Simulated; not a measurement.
Computed results, one entry a study.

```
! title: λ, α²F and ρ(T) of ZnPdW in the AlB2 type
! method: DFT PBEsol, scalar-relativistic, plane waves, PAW; PAW set soft_1
! program: unnamed code
! settings of one run: cutoff 420 eV, 4×4×6 k-mesh, Methfessel-Paxton occupations, smearing width 0.2 eV, 8×8×12 scattering mesh, electron occupations off, 2×2×2 q-mesh, PAW set soft 1
! cost: 7 runs, 17 min in all on 4 threads of Arm Neoverse V1, shared host (the runs of this entry)
! notes: The structure was built from a prototype and need not be the compound’s stable phase. The program’s warnings: phonon interpolation lacks quadrupole term. The resistivity is not converged: the component that moves most changes by 138 % between the two finest meshes at 300 K. No spin–orbit coupling, which matters for W. The structure is a hand-built model. In the run quoted no mode is imaginary at the wavevectors of the 2×2×2 mesh; wavevectors off that mesh are interpolated. Only scattering by harmonic phonons counts; impurities, grain boundaries and thermal expansion are left out. The structure was built by hand as an ordered model, and its stability against other phases was not tested.
! run: PBEsol, q 2×2×2, k 4×4×6, scattering 8×8×12
! coupling constant λ: 0.403
! log mean phonon energy ħω_log: 15.3 meV
! states at the Fermi level: 0.868 states/eV/spin/cell
! resistivity at 300 K: 24.2, 24.2, 14.6 μΩ cm (xx, yy, zz)
! Drude plasma energy: 4.18, 4.18, 6.02 eV (xx, yy, zz)
! resistivity times mean free path: 13, 13, 8.93 × 10⁻¹⁶ Ω m² (xx, yy, zz)
! Hall coefficient at 300 K: -13, -13, -35 (field along x, y, z) × 10⁻¹¹ m³/C
! change between its two finest scattering meshes: λ 7 %, resistivity at 300 K 138 %
! time of that run: 74 s
CELL_PARAMETERS angstrom
4.32781 0.00000 0.00000
-2.16390 3.74799 0.00000
0.00000 0.00000 2.64529
ATOMIC_POSITIONS crystal
W 0.00000 0.00000 0.00000
Zn 0.33333 0.66667 0.50000
Pd 0.66667 0.33333 0.50000
```

[Logs are printed without paths, hosts, clocks, repeated set-up lines and the standing remarks that a program may print on its own settings, such as how far it seeks lower states.]

[Hosts, paths, dates, database ids (printed as entryN), source tags and the programs' standing remarks are cut or masked in the printed files.]
